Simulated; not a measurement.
**Slab bands of Au(111)-(√3×√3)R30°-Tl surface alloy**

Wanted: the bands of Au(111)-(√3×√3)R30°-Tl surface alloy, and its levels against the vacuum.

Main program and level: unnamed code; plane-wave DFT, PBE, built-in PAW, in the first sound run; inputs show where later runs differ.

This is a report of a sequence of runs, with most program output left out.

**1. The starting structure**

The cell holds 15 atoms: 14 Au and 1 Tl. Cell: a = 4.997 Å, b = 4.997 Å, c = 28.022 Å, α = 90.0°, β = 90.0°, γ = 60.0°. Vacuum lies along c.

**2. Relaxation**

The structure is relaxed first, because levels and dipoles at a surface follow the positions of the outer atoms.

Contents of input.yaml:

```yaml
crystal:
  lattice:
    - [4.9969590753, 0.0, 0.0]
    - [2.4984795376, 4.3274935009, 0.0]
    - [0.0, 0.0, 28.0223563932]
  atoms:
    - { symbol: Au, position: [0.0, 0.33333333, 0.3211721339] }
    - { symbol: Au, position: [0.33333333, 0.66666667, 0.3211721339] }
    - { symbol: Au, position: [0.66666667, 0.0, 0.3211721339] }
    - { symbol: Au, position: [0.0, 0.0, 0.4052331981] }
    - { symbol: Au, position: [0.33333333, 0.33333333, 0.4052331981] }
    - { symbol: Au, position: [0.66666667, 0.66666667, 0.4052331981] }
    - { symbol: Au, position: [0.0, 0.66666667, 0.4892942622] }
    - { symbol: Au, position: [0.33333333, 0.0, 0.4892942622] }
    - { symbol: Au, position: [0.66666667, 0.33333333, 0.4892942622] }
    - { symbol: Au, position: [0.0, 0.33333333, 0.5733553263] }
    - { symbol: Au, position: [0.33333333, 0.66666667, 0.5733553263] }
    - { symbol: Au, position: [0.66666667, 0.0, 0.5733553263] }
    - { symbol: Au, position: [0.0, 0.0, 0.6574163905] }
    - { symbol: Au, position: [0.33333333, 0.33333333, 0.6574163905] }
    - { symbol: Tl, position: [0.66666667, 0.66666667, 0.6788278661] }
kpoints:
  mp_grid: { grid: [12, 12, 1] }
hamiltonian:
  xc: pbe
scf:
  occupations: { method: fermi_dirac, width: 0.1 }
  convergence: { dr2_threshold: 1.0e-08 }
efield:
  axis: 3
  dipole_correction: true
  ramp_position: 0.97
  ramp_width: 0.06
relax:
  f_tol: 0.01
  max_steps: 60
  constraints: [{ sites: [0, 1, 2, 3, 4, 5] }]
output:
  write_potential: true
  write_density: true
  volumetric_format: npy
```

Run with:

```console
$ dft run input.yaml --threads 4 --pin off --max-ram 12288MiB --backend cpu --events-out ev --progress --plain --runs-dir out
```

Elapsed: 3.3 min, on 4 threads of Intel Xeon Platinum 8559C (Emerald Rapids), shared host; peak memory 2.9 GiB; 13 min of CPU time.

Step by step:

```
step  energy less that of the first step (eV)  largest force component (eV/Å)
   1                                   0.0000                          0.5223
   2                                  -0.1287                          0.3499
   3                                  -0.2076                          0.2147
   4                                  -0.2447                          0.0866
   5                                  -0.2514                          0.0086
   6                                  -0.2515                          0.0009
```

The run keeps the 6 symmetry operations that it works with, so distortions that break them were not tested.

The atoms that moved most (Å):

```
atom      dx      dy     dz  length
Tl15   0.000   0.000  0.712   0.712
Au14   0.000   0.000  0.257   0.257
Au13   0.000   0.000  0.257   0.257
Au11   0.014   0.000  0.204   0.204
Au12  -0.007  -0.013  0.204   0.204
Au10  -0.007   0.013  0.204   0.204
 Au7  -0.001   0.000  0.090   0.090
 Au8   0.000  -0.001  0.090   0.090
```

This step gave:

- energy at zero smearing: -195533.2765 eV
- work function, upper face: 3.898 eV
- work function, lower face: 5.188 eV
- dipole along the normal: 0.1543 e·Å
- step between the vacuum levels: -1.291 eV

The relaxation took 6 steps and lowered the energy by 0.25 eV; the largest force on the free atoms ends at 8.9e-4 eV/Å.

The work function of the upper face is 3.90 eV.

**3. Bands and layer weights**

Projections on the atoms tell how each level spreads over the atomic layers. In a slab this thin or layered, weight on the outer layers doesn't make a level a surface state.

Contents of input.yaml:

```yaml
crystal:
  lattice:
    - [4.9969590753, 0.0, 0.0]
    - [2.4984795376, 4.3274935009, 0.0]
    - [0.0, 0.0, 28.0223563932]
  atoms:
    - { symbol: Au, position: [1.7e-09, 0.3333333317, 0.3211721339] }
    - { symbol: Au, position: [0.3333333317, 0.6666666667, 0.3211721339] }
    - { symbol: Au, position: [0.6666666667, 1.7e-09, 0.3211721339] }
    - { symbol: Au, position: [0.0, 0.0, 0.4052331981] }
    - { symbol: Au, position: [0.3333333333, 0.3333333333, 0.4052331981] }
    - { symbol: Au, position: [0.6666666667, 0.6666666667, 0.4052331981] }
    - { symbol: Au, position: [-0.0001305272, 0.6666666667, 0.4925114216] }
    - { symbol: Au, position: [0.3334638605, -0.0001305272, 0.4925114216] }
    - { symbol: Au, position: [0.6666666667, 0.3334638605, 0.4925114216] }
    - { symbol: Au, position: [-0.0028895182, 0.3362228515, 0.580631315] }
    - { symbol: Au, position: [0.3362228515, 0.6666666667, 0.580631315] }
    - { symbol: Au, position: [0.6666666667, -0.0028895182, 0.580631315] }
    - { symbol: Au, position: [0.0, 0.0, 0.6665873575] }
    - { symbol: Au, position: [0.3333333333, 0.3333333333, 0.6665873575] }
    - { symbol: Tl, position: [0.6666666667, 0.6666666667, 0.7042530536] }
kpoints:
  mp_grid: { grid: [12, 12, 1] }
  band_path:
    path: [[0, 0, 0], [0.5, 0, 0], [0.66666667, 0.33333333, 0], [0, 0, 0]]
    npoints: 24
hamiltonian:
  xc: pbe
scf:
  occupations: { method: fermi_dirac, width: 0.05 }
  convergence: { dr2_threshold: 1.0e-09 }
efield:
  axis: 3
  dipole_correction: true
  ramp_position: 0.97
  ramp_width: 0.06
output:
  fatbands: true
  dos: { projected: true, e_range: [-8, 5] }
  write_potential: true
  write_density: true
  volumetric_format: npy
  elf: true
```

Wall time 4.6 min (4 threads); peak memory 5.4 GiB; 18 min of CPU time.

Numbers from this step:

```yaml
energy_at_zero_smearing: -195533.2695 eV
work_function_upper_face: 3.888 eV
work_function_lower_face: 5.190 eV
dipole_along_the_normal: 0.1555 e·Å
step_between_the_vacuum_levels: -1.302 eV
```

The density of states has structure finer than the step of the table below, so its rows give means over 0.5 eV, whole bins alone (the curve runs from -8 to 2 eV). Peaks (eV: height): -4.74: 43.9, -4.38: 48.5, -4.16: 44.6, -4.09: 42.4, -4.03: 49.1, -3.18: 43.6, -2.62: 46.7.

Density of states against energy, zero at the Fermi level; means over each step:

```
energy (eV)  density of states (states/eV a cell)
       -7.5                                  2.94
       -7.0                                  6.55
       -6.5                                  14.1
       -6.0                                  22.3
       -5.5                                  21.6
       -5.0                                  25.7
       -4.5                                  35.1
       -4.0                                  33.9
       -3.5                                  28.6
       -3.0                                  31.8
       -2.5                                  30.9
       -2.0                                  31.9
       -1.5                                  7.40
       -1.0                                  4.88
       -0.5                                  4.61
        0.0                                  4.82
        0.5                                  4.61
        1.0                                  4.91
        1.5                                  5.37
```

Projected DOS per atom over height of the atomic layer and energy from the Fermi level. Layers: Au3 Au3 Au3 Au3 Au2 Tl from below.

Ten even steps from '_' (0.09 states/eV) to '@' (3.64 states/eV), each cell a mean:
```
__________..
__________..
__________..
__________..
__________..
__________..
__________..
..__________
++**++==::__
##**++**##__
##====**##__
**--**++**..
**====++**__
%%####**@@__
++****++%%__
--==++++==__
--==--++::__
==**==--____
..==----__..
__::....__--
__________..
____________
```
Columns: height of the atomic layer (Å) from 9 to 19.7 (not evenly spaced); rows upwards: energy from the Fermi level (eV) from -7.96 to 1.95.

Shares of the projected weight; 6 atomic layers. Electronic bands along the path, in eV, zero at the Fermi level:

| point | band 137 | band 138 | band 139 | band 140 | band 141 | band 142 | band 143 | band 144 |
| --- | --- | --- | --- | --- | --- | --- | --- | --- |
| Γ | -0.52 | 1.44 | 2.38 | 2.74 | 2.74 | 2.88 | 2.91 | 2.91 |
| halfway | -0.31 | 0.03 | 0.52 | 0.81 | 1.36 | 1.55 | 1.63 | 1.82 |
| M | -1.49 | -0.99 | -0.72 | -0.28 | 0.24 | 0.55 | 0.92 | 1.05 |
| halfway | -1.68 | -1.65 | -1.22 | -0.90 | -0.64 | -0.56 | 0.58 | 0.98 |
| K | -1.97 | -1.92 | -1.76 | -1.76 | -0.71 | -0.30 | -0.30 | 1.02 |
| halfway | -0.33 | -0.15 | 0.02 | 0.05 | 0.55 | 0.78 | 1.16 | 1.73 |
| Γ | -0.52 | 1.44 | 2.38 | 2.74 | 2.74 | 2.88 | 2.91 | 2.91 |

Of the projections kept (top two layers, bottom two layers, interior), the largest for each band there; the rest of the weight can lie on other orbitals:

| point | band 137 | band 138 | band 139 | band 140 | band 141 | band 142 | band 143 | band 144 |
| --- | --- | --- | --- | --- | --- | --- | --- | --- |
| Γ | bottom two layers 0.50 | top two layers 0.75 | top two layers 0.91 | interior 0.87 | interior 0.87 | bottom two layers 0.76 | interior 0.87 | interior 0.87 |
| M | bottom two layers 0.99 | interior 0.36 | interior 0.41 | top two layers 0.68 | top two layers 0.49 | top two layers 0.54 | bottom two layers 0.49 | interior 0.46 |
| K | bottom two layers 0.72 | bottom two layers 0.45 | bottom two layers 0.37 | bottom two layers 0.37 | bottom two layers 0.41 | bottom two layers 0.38 | bottom two layers 0.38 | bottom two layers 0.43 |
| Γ | bottom two layers 0.50 | top two layers 0.75 | top two layers 0.91 | interior 0.87 | interior 0.87 | bottom two layers 0.76 | interior 0.87 | interior 0.87 |

Surface states, by row:

```csv
point,level (eV from the Fermi level),share on the top two layers,share on the bottom two layers
M,-2.175,0.109,0.8493
M,-1.486,7.80e-5,0.9915
M,-0.279,0.6839,0.2474
```

Valence density in the ca plane at fractional y = 0.667, with atoms of Au and Tl within 0.2 Å of it. It is the smooth field of the valence electrons, not physical close to the nuclei.

Ten steps, logarithmic in the rise over the least value, from '0' (0 e/Å³) to '9' (13 e/Å³), each cell a mean:
```
22223689973212221101111211000000000000000000
44322467752112221100113343210000000000000000
87632234321112221100135665310000000000000000
99742122211112221100146887420000000000000000
99852112111112221100146887420000000000000000
88632122211123332100135675310000000000000000
55321122211246764210123443210000000000000000
22211112211368986311112221100000000000000000
21111112112379997321111110000000000000000000
22111122222368986321221100000000000000000000
22212345532235653212222100000000000000000000
22212578863222322111222100000000000000000000
22123699974211211111111110000000000000000000
```
Columns run along c (16.0 Å, from fractional 0.40 to 0.97 of the cell), rows up along a (5.0 Å). Atoms in or near the plane, at fractional coordinates: Au at (0.41, 0.67), Au at (0.49, 0.00), Au at (0.58, 0.34), Tl at (0.70, 0.67).

Electrostatic potential energy in the ca plane at fractional y = 0.667, with atoms of Au and Tl within 0.2 Å of it. With pseudopotentials it is smooth inside the atoms' cores, unlike the true potential.

Ten even steps from '0' (-43 eV) to '9' (10 eV), each cell a mean:
```
99998400027999999999999999999999999999999999
66899731268999999999987667899999999999999999
11479987789999999999973113799999999999999999
00169999999999999999851010489999999999999999
00169999999999999999850110489999999999999999
01379999999998789999973112689999999999999999
56799999999973237999987557899999999999999999
89999999999830003899999889999999999999999999
99999999999720002799999999999999999999999999
99999998899840004899999999999999999999999999
99999864579975357999999999999999999999999999
99998510038998889999999999999999999999999999
99998300017999999999999999999999999999999999
```
Columns run along c (16.0 Å, from fractional 0.40 to 0.97 of the cell; values clipped at the 3rd and 97th percentile), rows up along a (5.0 Å). Atoms in or near the plane, at fractional coordinates: Au at (0.41, 0.67), Au at (0.49, 0.00), Au at (0.58, 0.34), Tl at (0.70, 0.67).

ELF in the ca plane at fractional y = 0.667, with atoms of Au and Tl within 0.2 Å of it. It is the smooth field of the valence electrons, not physical close to the nuclei.

Ten even steps from '0' (0.00) to '9' (0.72), each cell a mean:
```
22223589864222222111222334332100000000000000
44322467653222322111123455554210000000000000
77532234432222332110245335555421000000000000
99743222221122322100253002555431000000000000
99743222221122332100253002555431000000000000
77642222221223433210244324555421000000000000
55422222222346664321124455554310000000000000
32211222222368886421222334432100000000000000
22211122222468986422222222210000000000000000
22211233322367876322222221100000000000000000
22222355542245654222232221000000000000000000
22223578763223332222222221000000000000000000
22223689974222222112222222110000000000000000
```
Columns run along c (16.0 Å, from fractional 0.40 to 0.97 of the cell), rows up along a (5.0 Å). Atoms in or near the plane, at fractional coordinates: Au at (0.41, 0.67), Au at (0.49, 0.00), Au at (0.58, 0.34), Tl at (0.70, 0.67).

The work function of the upper face is 3.89 eV.

**4. With spin-orbit coupling**

This step: plane-wave DFT, PBE, fully relativistic PAW with spin-orbit coupling.

Heavy atoms split their bands by spin-orbit coupling, so the bands are run again with fully relativistic files.

input.yaml: that of step 3 with these lines changed.

```diff
@@ -21,12 +21,11 @@
     - { symbol: Tl, position: [0.6666666667, 0.6666666667, 0.7042530536] }
-kpoints:
-  mp_grid: { grid: [12, 12, 1] }
-  band_path:
-    path: [[0, 0, 0], [0.5, 0, 0], [0.66666667, 0.33333333, 0], [0, 0, 0]]
-    npoints: 24
 hamiltonian:
   xc: pbe
+  pseudopotentials: { kind: paw_fr }
+magnetization:
+  noncollinear: true
+  spin_orbit: true
 scf:
   occupations: { method: fermi_dirac, width: 0.05 }
-  convergence: { dr2_threshold: 1.0e-09 }
+  convergence: { dr2_threshold: 1.0e-08 }
 efield:
@@ -38,3 +37,2 @@
   fatbands: true
-  dos: { projected: true, e_range: [-8, 5] }
   write_potential: true
@@ -42,2 +40,6 @@
   volumetric_format: npy
-  elf: true
+kpoints:
+  mp_grid: { grid: [12, 12, 1] }
+  band_path:
+    path: [[0, 0, 0], [0.5, 0, 0], [0.66666667, 0.33333333, 0], [0, 0, 0]]
+    npoints: 14
```

The job ended after 30 min (4 threads; peak memory 11 GiB; 2 h of CPU time).

This step gave:

| Property | Result |
| --- | --- |
| energy at zero smearing | -196093.6611 eV |
| work function, upper face | 3.989 eV |
| work function, lower face | 5.211 eV |
| dipole along the normal | 0.1460 e·Å |
| step between the vacuum levels | -1.222 eV |

Shares of the projected weight; 6 atomic layers. Electronic bands along the path, in eV, zero at the Fermi level:

```
  point  band 277  band 278  band 279  band 280  band 281  band 282  band 283  band 284
      Γ      2.30      2.30      2.62      2.62      2.74      2.74      2.84      2.84
halfway      0.47      0.56      0.74      0.82      1.21      1.31      1.47      1.50
      M     -0.66     -0.66     -0.40     -0.40      0.21      0.21      0.49      0.49
halfway     -1.12     -1.06     -0.82     -0.82     -0.60     -0.57     -0.55     -0.53
      K     -1.56     -1.55     -1.55     -1.52     -0.66     -0.66     -0.32     -0.27
halfway      0.03      0.05      0.06      0.09      0.54      0.54      0.75      0.75
      Γ      2.30      2.30      2.62      2.62      2.74      2.74      2.84      2.84
```

Of the projections kept (top two layers, bottom two layers, interior), the largest for each band there; the rest of the weight can lie on other orbitals:

| point | band 277 | band 278 | band 279 | band 280 | band 281 | band 282 | band 283 | band 284 |
| --- | --- | --- | --- | --- | --- | --- | --- | --- |
| Γ | top two layers 0.92 | top two layers 0.92 | interior 0.87 | interior 0.87 | interior 0.86 | interior 0.86 | bottom two layers 0.78 | bottom two layers 0.78 |
| M | interior 0.40 | interior 0.40 | top two layers 0.62 | top two layers 0.62 | top two layers 0.50 | top two layers 0.50 | top two layers 0.51 | top two layers 0.51 |
| K | bottom two layers 0.49 | bottom two layers 0.45 | bottom two layers 0.45 | bottom two layers 0.43 | bottom two layers 0.41 | bottom two layers 0.41 | interior 0.40 | bottom two layers 0.38 |
| Γ | top two layers 0.92 | top two layers 0.92 | interior 0.87 | interior 0.87 | interior 0.86 | interior 0.86 | bottom two layers 0.78 | bottom two layers 0.78 |

Surface states, by row:

```
point  level (eV from the Fermi level)  share on the top two layers  share on the bottom two layers
    Γ                           -2.835                      0.02562                          0.9479
    Γ                           -2.835                      0.02562                          0.9479
    M                          -0.4026                       0.6226                          0.2896
    M                          -0.4026                       0.6226                          0.2896
```

The work function of the upper face is 3.99 eV.

**5. Close to the zone centre**

A Rashba splitting shows at small k, so a short path out of the zone centre is sampled finely.

input.yaml: that of step 4 with these lines changed.

```diff
@@ -42,4 +42,2 @@
   mp_grid: { grid: [12, 12, 1] }
-  band_path:
-    path: [[0, 0, 0], [0.5, 0, 0], [0.66666667, 0.33333333, 0], [0, 0, 0]]
-    npoints: 14
+  band_path: { path: [[0, 0, 0], [0.2066, 0, 0]], npoints: 30 }
```

It took 23 min on 4 threads; peak memory 11 GiB; 90 min of CPU time.

(Continued in part 2 of 2.)

[Logs are printed without paths, hosts, clocks, repeated set-up lines and the standing remarks that a program may print on its own settings, such as how far it seeks lower states.]

[Hosts, paths, dates, database ids (printed as entryN), source tags and the programs' standing remarks are cut or masked in the printed files.]

[Maps of the electrostatic potential energy from the program leave out the sawtooth potential of an applied field or a dipole correction, so their vacuum need not be flat; planar profiles and work functions include it.]

[The density of states shown here was stored with 400 of the rows of the run's finer table, so its peaks can read low, often by over a quarter, or be missed, and its means over a window can be off by a tenth or more.]
